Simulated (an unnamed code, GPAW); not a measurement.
## Geometry or basis: what sets the conductance of butane-1,4-diamine between two Ag chains

How well does butane-1,4-diamine between two Ag chains conduct once its atoms have relaxed, and how much do cheaper levels lose?

Calculated with GPAW 26.7.0 and the unnamed code; unnamed-code plane waves; relaxation of the junction with the lead ends held; PAW set soft_1, in the first sound run; inputs show where later runs differ.

This is a report of a sequence of runs, with most program output left out.

## 1. The starting structure

The cell holds 32 atoms: 14 Ag, 2 N, 12 H and 4 C. Its edges and angles: a = 9.275 Å, b = 9.000 Å, c = 44.520 Å, α = 90.0°, β = 90.0°, γ = 90.0°. Regions: left lead, 7 atoms (7 Ag); channel, 18 atoms (2 N, 12 H and 4 C); right lead, 7 atoms (7 Ag). Vacuum lies along a and b. The structure is stacked along c, and the current runs across the ab planes.

## 2. Relaxing the atoms

Transmission follows bond lengths closely, so the atoms between the held lead ends are relaxed first, from a slightly shaken start that lets symmetry break.

Contents of input.yaml:

```yaml
crystal:
  lattice:
    - [9.2748233239, 0.0, 0.0]
    - [0.0, 9.0, 0.0]
    - [0.0, 0.0, 44.5197469151]
  atoms:
    - { symbol: Ag, position: [0.5, 0.5, 0.0298743837] }
    - { symbol: Ag, position: [0.5, 0.5, 0.089623151] }
    - { symbol: Ag, position: [0.5, 0.5, 0.1493719183] }
    - { symbol: Ag, position: [0.5, 0.5, 0.2091206857] }
    - { symbol: Ag, position: [0.5, 0.5, 0.268869453] }
    - { symbol: Ag, position: [0.5029406874, 0.5025046555, 0.3286010111] }
    - { symbol: Ag, position: [0.5021105706, 0.4978301544, 0.387134169] }
    - { symbol: "N", position: [0.4214725151, 0.5015898053, 0.4307819812] }
    - { symbol: H, position: [0.3469857942, 0.5883529768, 0.4342367867] }
    - { symbol: H, position: [0.3547032868, 0.4106094846, 0.4337151319] }
    - { symbol: H, position: [0.5913206595, 0.5972986572, 0.4545874687] }
    - { symbol: H, position: [0.5876542911, 0.3979423158, 0.4553291485] }
    - { symbol: C, position: [0.5195678809, 0.5003963862, 0.4562267896] }
    - { symbol: C, position: [0.4434436297, 0.49882391, 0.487591983] }
    - { symbol: H, position: [0.3794774529, 0.5998976379, 0.4886955238] }
    - { symbol: H, position: [0.3845800468, 0.4047155731, 0.4897045327] }
    - { symbol: H, position: [0.6226942178, 0.4011060723, 0.5113416222] }
    - { symbol: H, position: [0.6188383896, 0.5955059659, 0.5112004166] }
    - { symbol: C, position: [0.5626266521, 0.5014155606, 0.5121526319] }
    - { symbol: C, position: [0.4754589574, 0.5032669036, 0.5428215117] }
    - { symbol: H, position: [0.4090758328, 0.4085119434, 0.5455761542] }
    - { symbol: H, position: [0.409038177, 0.5954311086, 0.5464272683] }
    - { symbol: H, position: [0.6538538391, 0.4073346931, 0.5650393339] }
    - { symbol: H, position: [0.6491973701, 0.5950063169, 0.5663008231] }
    - { symbol: "N", position: [0.5800288206, 0.5011182007, 0.568343428] }
    - { symbol: Ag, position: [0.4999005808, 0.5005518094, 0.6116340124] }
    - { symbol: Ag, position: [0.4983700109, 0.4977884688, 0.6704592764] }
    - { symbol: Ag, position: [0.5, 0.5, 0.731130547] }
    - { symbol: Ag, position: [0.5, 0.5, 0.7908793143] }
    - { symbol: Ag, position: [0.5, 0.5, 0.8506280817] }
    - { symbol: Ag, position: [0.5, 0.5, 0.910376849] }
    - { symbol: Ag, position: [0.5, 0.5, 0.9701256163] }
kpoints:
  mp_grid: { grid: [1, 1, 2] }
hamiltonian:
  xc: pbe
  pseudopotentials: { kind: paw, paw: { folder: soft_1 } }
scf:
  occupations: { method: fermi_dirac, width: 0.1 }
relax:
  f_tol: 0.03
  max_steps: 80
  constraints: [{ sites: [0, 1, 2, 3, 4, 27, 28, 29, 30, 31] }]
```

Run with:

```console
dft run input.yaml --threads 4 --pin off --max-ram 8192MiB --backend cpu --events-out ev --progress --plain --runs-dir out
```

Run time: 4.2 min. Hardware: 4 threads of Arm Neoverse V1, shared host; peak memory 5.8 GiB; 17 min of CPU time.

Step by step:

| step | energy less that of the first step (eV) | largest force component (eV/Å) |
| --- | --- | --- |
| 1 | 0.0000 | 5.7566 |
| 2 | -0.9938 | 1.5875 |
| 3 | -1.2977 | 0.3030 |
| 4 | -1.3997 | 0.1594 |
| 5 | -1.4576 | 0.0714 |
| 6 | -1.4780 | 0.2193 |
| 7 | -1.4901 | 0.0792 |
| 8 | -1.4995 | 0.1435 |
| 9 | -1.5040 | 0.1292 |
| 10 | -1.5052 | 0.0714 |
| 11 | -1.5057 | 0.0133 |
| 12 | -1.5057 | 0.0131 |

The atoms that moved most (Å):

```csv
atom,dx,dy,dz,length
Ag27,-1.128,-0.050,0.238,1.154
Ag6,1.120,0.051,-0.198,1.139
Ag26,-0.300,-0.037,0.382,0.487
Ag7,0.289,0.057,-0.327,0.440
H23,-0.207,0.024,0.240,0.318
H9,0.211,0.023,-0.207,0.296
H24,-0.189,-0.031,0.194,0.273
H10,0.164,-0.011,-0.193,0.253
```

This step gave:

| Quantity | Value |
| --- | --- |
| free energy | -108215.3547 eV |
| smearing term TS | 0.1651 eV |
| symmetry operations | 1 |

The relaxation lowered the energy of the cell by 1.51 eV.

## 3. Plane waves, PBE

A plane-wave run comes first: its basis does not favour the atoms, so it serves as the reference for the orbital bases.

This step: unnamed-code plane waves; Landauer transmission by layers, zero bias; PAW set soft_1 (unnamed code).

Contents of input.yaml:

```yaml
crystal:
  lattice:
    - [9.2748233239, 0.0, 0.0]
    - [0.0, 9.0, 0.0]
    - [0.0, 0.0, 44.5197469151]
  atoms:
    - { symbol: Ag, position: [0.5, 0.5, 0.0298743837] }
    - { symbol: Ag, position: [0.5, 0.5, 0.089623151] }
    - { symbol: Ag, position: [0.5, 0.5, 0.1493719183] }
    - { symbol: Ag, position: [0.5, 0.5, 0.2091206857] }
    - { symbol: Ag, position: [0.5, 0.5, 0.268869453] }
    - { symbol: Ag, position: [0.6237348265, 0.5081902003, 0.3241592929] }
    - { symbol: Ag, position: [0.5332295928, 0.5041869402, 0.3797865128] }
    - { symbol: "N", position: [0.4374501613, 0.5011583943, 0.4292713738] }
    - { symbol: H, position: [0.3697850674, 0.5909487123, 0.4295981271] }
    - { symbol: H, position: [0.3723354744, 0.4093740433, 0.4293907814] }
    - { symbol: H, position: [0.6002011071, 0.600576655, 0.4547791941] }
    - { symbol: H, position: [0.6025543947, 0.4048823109, 0.4546083016] }
    - { symbol: C, position: [0.5307705581, 0.5017920269, 0.4562163952] }
    - { symbol: C, position: [0.4501950596, 0.5001253638, 0.4863452422] }
    - { symbol: H, position: [0.3778430465, 0.5972719407, 0.4874295072] }
    - { symbol: H, position: [0.3801681569, 0.4011318445, 0.4872570863] }
    - { symbol: H, position: [0.6234573921, 0.4036791266, 0.5126153057] }
    - { symbol: H, position: [0.621084934, 0.5998169873, 0.5127950239] }
    - { symbol: C, position: [0.5510757548, 0.5008076557, 0.5137031581] }
    - { symbol: C, position: [0.4704703784, 0.4990863219, 0.5438264756] }
    - { symbol: H, position: [0.4010736913, 0.4002680652, 0.5452560427] }
    - { symbol: H, position: [0.3986428366, 0.5959754925, 0.5454315185] }
    - { symbol: H, position: [0.6315234471, 0.4100226673, 0.5704376052] }
    - { symbol: H, position: [0.6287966994, 0.5915702363, 0.5706670538] }
    - { symbol: "N", position: [0.563768512, 0.4997261456, 0.570776359] }
    - { symbol: Ag, position: [0.4675462412, 0.4964346638, 0.6202115719] }
    - { symbol: Ag, position: [0.3767031762, 0.4922367941, 0.6758065365] }
    - { symbol: Ag, position: [0.5, 0.5, 0.731130547] }
    - { symbol: Ag, position: [0.5, 0.5, 0.7908793143] }
    - { symbol: Ag, position: [0.5, 0.5, 0.8506280817] }
    - { symbol: Ag, position: [0.5, 0.5, 0.910376849] }
    - { symbol: Ag, position: [0.5, 0.5, 0.9701256163] }
kpoints:
  mp_grid: { grid: [1, 1, 2] }
hamiltonian:
  xc: pbe
  pseudopotentials: { kind: paw, paw: { folder: soft_1 } }
scf:
  occupations: { method: fermi_dirac, width: 0.1 }
output:
  transmission:
    leads: [[0, 1]]
    e_range: [-2, 2]
    de: 0.025
    kmesh: [1, 1]
    reduced_basis: true
  write_potential: true
  write_density: true
  volumetric_format: npy
  elf: true
```

Wall time 3.5 min (4 threads); peak memory 6.1 GiB.

This step gave:

```yaml
free_energy: -108215.3548 eV
lead_level: 0 eV from the Fermi level
transmission_at_the_fermi_level_one_spin: 0.001189
open_channels_of_the_lead_at_the_fermi_level_one_spin: 1
step_of_the_potential_along_the_lead: 6.6 meV
offset_of_the_lead: 0 Å
filling_of_the_lead_less_its_bulk_value_in_size: 10.8 meV
conductance: 0.001186 G₀
```

One spin. Transmission, zone mean against energy, zero at the Fermi level:

```csv
energy (eV),"transmission, zone mean"
-2.000,4.4e-6
-1.800,2.8e-8
-1.600,0
-1.400,0
-1.200,0
-1.000,6.6e-4
-0.800,9.2e-4
-0.600,0.00103
-0.400,0.00110
-0.200,0.00121
0.000,0.00119
0.200,0.00107
0.400,9.9e-4
0.600,9.7e-4
0.800,8.7e-4
1.000,2.9e-4
1.200,0.00257
1.400,0.249
1.525,0.998
1.600,0.922
1.800,0.925
2.000,0.992
```

One spin. Open channels, zone mean against energy, zero at the Fermi level:

| energy (eV) | open channels, zone mean |
| --- | --- |
| -2.000 | 3 |
| -1.800 | 1 |
| -1.600 | 0 |
| -1.400 | 0 |
| -1.200 | 0 |
| -1.000 | 1 |
| -0.800 | 1 |
| -0.600 | 1 |
| -0.400 | 1 |
| -0.200 | 1 |
| 0.000 | 1 |
| 0.200 | 1 |
| 0.400 | 1 |
| 0.600 | 1 |
| 0.800 | 1 |
| 1.000 | 1 |
| 1.200 | 1 |
| 1.400 | 1 |
| 1.600 | 1 |
| 1.800 | 1 |
| 2.000 | 1 |

Crystal 0, spin -, k parallel (0, 0); distinct values, listed up to 1.5 1/Å. Table of Im kz of the slowest decaying states by energy, zero at the Fermi level:

```
energy (eV)  decay 1 (Å⁻¹)  decay 2 (Å⁻¹)  decay 3 (Å⁻¹)  decay 4 (Å⁻¹)
     -2.000          0.583          0.777          0.777           1.33
     -1.800          0.193          0.193          0.512          0.872
     -1.600          0.198          0.282          0.282          0.429
     -1.400          0.297          0.328          0.340          0.340
     -1.200          0.183          0.371          0.383          0.383
     -1.000          0.417          0.417          0.432           1.10
     -0.800          0.443          0.443          0.485           1.13
     -0.600          0.464          0.464          0.533           1.17
     -0.400          0.480          0.480          0.575           1.16
     -0.200          0.492          0.492          0.613           1.14
      0.000          0.500          0.500          0.648           1.11
      0.200          0.505          0.505          0.679           1.09
      0.400          0.507          0.507          0.707           1.06
      0.600          0.506          0.506          0.733           1.04
      0.800          0.501          0.502          0.756           1.01
      1.000          0.494          0.495          0.777          0.984
      1.200          0.483          0.484          0.797          0.956
      1.400          0.470          0.471          0.815          0.927
      1.600          0.452          0.453          0.831          0.897
      1.800          0.431          0.432          0.846          0.866
      2.000          0.405          0.407          0.834          0.860
```

Crystal 0, spin -, k parallel (0, 0). Re kz of states that move upwards against energy, zero at the Fermi level:

```csv
energy (eV),channel 1 (Å⁻¹),channel 2 (Å⁻¹),channel 3 (Å⁻¹)
-2.000,-0.105,-0.105,0.940
-1.800,1.08,-,-
-1.600,-,-,-
-1.400,-,-,-
-1.200,-,-,-
-1.000,0.196,-,-
-0.800,0.327,-,-
-0.600,0.416,-,-
-0.400,0.485,-,-
-0.200,0.543,-,-
0.000,0.593,-,-
0.200,0.637,-,-
0.400,0.677,-,-
0.600,0.714,-,-
0.800,0.747,-,-
1.000,0.779,-,-
1.200,0.809,-,-
1.400,0.837,-,-
1.600,0.864,-,-
1.800,0.890,-,-
2.000,0.915,-,-
```

The electrostatic potential energy of an electron (with the applied field's), less the Fermi level, planar mean oscillates, so the rows of the table below give means over windows of 2 Å about each position, cut where the curve ends. Its first 14 maxima inside the range that stand out by 2 % of the span (Å: eV): 2.7: 4.81, 5.3: 4.81, 8.0: 4.73, 10.5: 4.66, 13.2: 4.23, 15.6: 3.96, 18.0: 2.91, 19.7: 1.64, 20.9: 1.77, 22.3: 1.54, 23.6: 1.77, 24.8: 1.64, 26.6: 2.91, 28.9: 3.96. Its first 14 minima: 1.5: 3.79, 3.9: 3.78, 6.8: 3.74, 9.3: 3.69, 12.2: 3.44, 14.7: 3.18, 17.2: 2.37, 19.1: 1.10, 20.3: 0.823, 21.7: 0.742, 22.9: 0.742, 24.2: 0.824, 25.4: 1.10, 27.3: 2.37.

Table of electrostatic potential energy of an electron (with the applied field's), less the Fermi level, planar mean by z; means over each step:

| z (Å) | electrostatic potential energy of an electron (with the applied field's), less the Fermi level, planar mean (eV) |
| --- | --- |
| 0 | 4.41 |
| 2 | 4.26 |
| 4 | 4.08 |
| 6 | 4.23 |
| 8 | 4.32 |
| 10 | 4.15 |
| 12 | 3.75 |
| 14 | 3.58 |
| 16 | 3.33 |
| 18 | 2.46 |
| 20 | 1.30 |
| 22 | 1.15 |
| 24 | 1.34 |
| 26 | 2.16 |
| 28 | 2.99 |
| 30 | 3.46 |
| 32 | 3.78 |
| 34 | 4.24 |
| 36 | 4.22 |
| 38 | 4.05 |
| 40 | 4.20 |
| 42 | 4.39 |
| 44 | 4.14 |

The valence density, planar mean oscillates, so the rows of the table below give means over windows of 2.52 Å about each position, cut where the curve ends. Its first 14 maxima inside the range that stand out by 2 % of the span (Å: e/Å³): 1.3: 0.232, 4.0: 0.232, 6.7: 0.231, 9.3: 0.231, 12.0: 0.230, 14.4: 0.231, 16.9: 0.232, 19.1: 0.0827, 20.2: 0.0676, 21.7: 0.0685, 22.9: 0.0685, 24.3: 0.0676, 25.4: 0.0827, 27.6: 0.232. Its first 14 minima: 2.7: 0.0108, 5.3: 0.0111, 8.0: 0.0107, 10.7: 0.0115, 13.2: 0.0132, 15.7: 0.0154, 18.1: 0.0136, 19.7: 0.0514, 20.9: 0.0398, 22.3: 0.0510, 23.6: 0.0398, 24.8: 0.0514, 26.4: 0.0136, 28.8: 0.0154.

Valence density, planar mean against z; means over each step:

| z (Å) | valence density, planar mean (e/Å³) |
| --- | --- |
| 1.26 | 0.0897 |
| 3.78 | 0.0896 |
| 6.30 | 0.0894 |
| 8.82 | 0.0888 |
| 11.34 | 0.0881 |
| 13.86 | 0.0916 |
| 16.38 | 0.0918 |
| 18.90 | 0.0476 |
| 21.42 | 0.0556 |
| 23.94 | 0.0564 |
| 26.46 | 0.0782 |
| 28.98 | 0.0949 |
| 31.50 | 0.0947 |
| 34.02 | 0.0790 |
| 36.54 | 0.0778 |
| 39.06 | 0.0788 |
| 41.58 | 0.0808 |
| 44.10 | 0.118 |

ELF in the ca plane at fractional y = 0.492, with atoms of Ag and N and C within 0.2 Å of it. It is the smooth field of the valence electrons, not physical close to the nuclei.

Values, 13 rows by 16 columns, each cell a mean:
```
0.05 0.06 0.07 0.02 0.00 0.00 0.00 0.00 0.00 0.00 0.00 0.00 0.01 0.01 0.01 0.00
0.11 0.12 0.11 0.04 0.00 0.00 0.00 0.00 0.00 0.00 0.00 0.00 0.00 0.01 0.00 0.00
0.17 0.19 0.15 0.06 0.00 0.01 0.00 0.01 0.02 0.01 0.03 0.01 0.01 0.04 0.02 0.00
0.24 0.22 0.18 0.09 0.02 0.12 0.03 0.11 0.17 0.04 0.21 0.06 0.03 0.10 0.06 0.02
0.37 0.23 0.29 0.13 0.08 0.51 0.14 0.33 0.51 0.13 0.60 0.33 0.11 0.17 0.14 0.09
0.32 0.36 0.56 0.21 0.32 0.44 0.43 0.51 0.42 0.53 0.49 0.62 0.25 0.28 0.21 0.20
0.23 0.35 0.51 0.45 0.73 0.56 0.72 0.72 0.69 0.42 0.71 0.49 0.51 0.48 0.23 0.29
0.20 0.21 0.23 0.46 0.50 0.43 0.47 0.46 0.25 0.54 0.26 0.14 0.44 0.39 0.30 0.58
0.11 0.15 0.10 0.15 0.50 0.16 0.32 0.36 0.05 0.35 0.11 0.08 0.23 0.22 0.29 0.56
0.04 0.08 0.03 0.02 0.11 0.04 0.07 0.08 0.01 0.06 0.02 0.05 0.17 0.21 0.20 0.27
0.01 0.03 0.01 0.00 0.01 0.01 0.01 0.01 0.00 0.00 0.00 0.03 0.13 0.17 0.16 0.14
0.00 0.01 0.00 0.00 0.00 0.00 0.00 0.00 0.00 0.00 0.00 0.02 0.09 0.11 0.10 0.07
0.01 0.02 0.02 0.00 0.00 0.00 0.00 0.00 0.00 0.00 0.00 0.01 0.06 0.05 0.04 0.02
```
Columns run along c (16.0 Å, from fractional 0.33 to 0.69 of the cell), rows up along a (9.3 Å). Atoms in or near the plane, at fractional coordinates: Ag at (0.38, 0.53), N at (0.43, 0.44), C at (0.46, 0.53), C at (0.49, 0.45), C at (0.51, 0.55), C at (0.54, 0.47), N at (0.57, 0.56), Ag at (0.62, 0.47), Ag at (0.68, 0.38).

Electrostatic potential energy in the ca plane at fractional y = 0.492, with atoms of Ag and N and C within 0.2 Å of it. With pseudopotentials it is smooth inside the atoms' cores, unlike the true potential.

Ten even steps from '0' (-41 eV) to '9' (2 eV), each cell a mean:
```
99999999999999999999999999999999999999999999
99999999999999999999999999999999999999999999
99999999999999999999999999999999999999999999
99999999999999999999999999999999999999999999
99999999999999999999999999999999999999999999
99999999988999999999999999999999999999999999
99999998655799999999999999999999999999999999
99999986332479999999999999999999889999888899
99889984365268865689999988889988668898744799
86556884243368532258999863368885104888300389
63333687433587336337998720027772002656200388
52662589877898436337875520024233003200322686
52442589999998632258820033350004666000378985
74334899999999876688710047761005887301689996
98778999999999999999841278885347898767899998
99999999999999999999987789998888999989999999
99999999999999999999998899999999999999999999
99999999999999999999999999999999999999999999
99999999999999999999999999999999999999999999
99999999999999999999999999999999999999999999
99999999999999999999999999999999999999999999
99999999999999999999999999999999999999999999
99999999999999999999999999999999999999999999
99999999999999999999999999999999999999999999
```
Columns run along c (16.0 Å, from fractional 0.25 to 0.61 of the cell; values clipped at the 3rd and 97th percentile), rows up along a (9.3 Å). Atoms in or near the plane, at fractional coordinates: Ag at (0.27, 0.50), Ag at (0.32, 0.62), Ag at (0.38, 0.53), N at (0.43, 0.44), C at (0.46, 0.53), C at (0.49, 0.45), C at (0.51, 0.55), C at (0.54, 0.47), N at (0.57, 0.56).

Valence density in the ca plane at fractional y = 0.492, with atoms of Ag and N and C within 0.2 Å of it. It is the smooth field of the valence electrons, not physical close to the nuclei.

Ten steps, logarithmic in the rise over the least value, from '0' (0 e/Å³) to '9' (19 e/Å³), each cell a mean:
```
00000000000000000000000000000000000000000000
00000000000000000000000000000000000000000000
00000000000000000000000000000000000000000000
00000000000000000000000000000000000000000000
00000000000000000000000000000000000000000000
00000111000000000000000000000000000000000000
00002343210000000000000000000000000000000000
00014787421111100000001000001110000121100000
11125898621233310000122210012331101344210000
42125898522477631000134321124443213565411122
75223565323699852112344432234444334566422455
96311232112699852234444544444444444555324788
86210010011467632456544444444334444332225899
64100000001233212466532234443212444211014788
21000000000011001345421123432001232100012455
00000000000000000123210012211000111000001122
00000000000000000001100000000000000000000000
00000000000000000000000000000000000000000000
00000000000000000000000000000000000000000000
00000000000000000000000000000000000000000000
00000000000000000000000000000000000000000000
00000000000000000000000000000000000000000000
00000000000000000000000000000000000000000000
00000000000000000000000000000000000000000000
```
Columns run along c (16.0 Å, from fractional 0.28 to 0.64 of the cell), rows up along a (9.3 Å). Atoms in or near the plane, at fractional coordinates: Ag at (0.32, 0.62), Ag at (0.38, 0.53), N at (0.43, 0.44), C at (0.46, 0.53), C at (0.49, 0.45), C at (0.51, 0.55), C at (0.54, 0.47), N at (0.57, 0.56), Ag at (0.62, 0.47).

T at the Fermi level is 0.00119 of 1 open channels a spin.

(Continued in part 2 of 3.)

[Logs are printed without paths, hosts, clocks, repeated set-up lines and the standing remarks that a program may print on its own settings, such as how far it seeks lower states.]

[Hosts, paths, dates, database ids (printed as entryN), source tags and the programs' standing remarks are cut or masked in the printed files.]
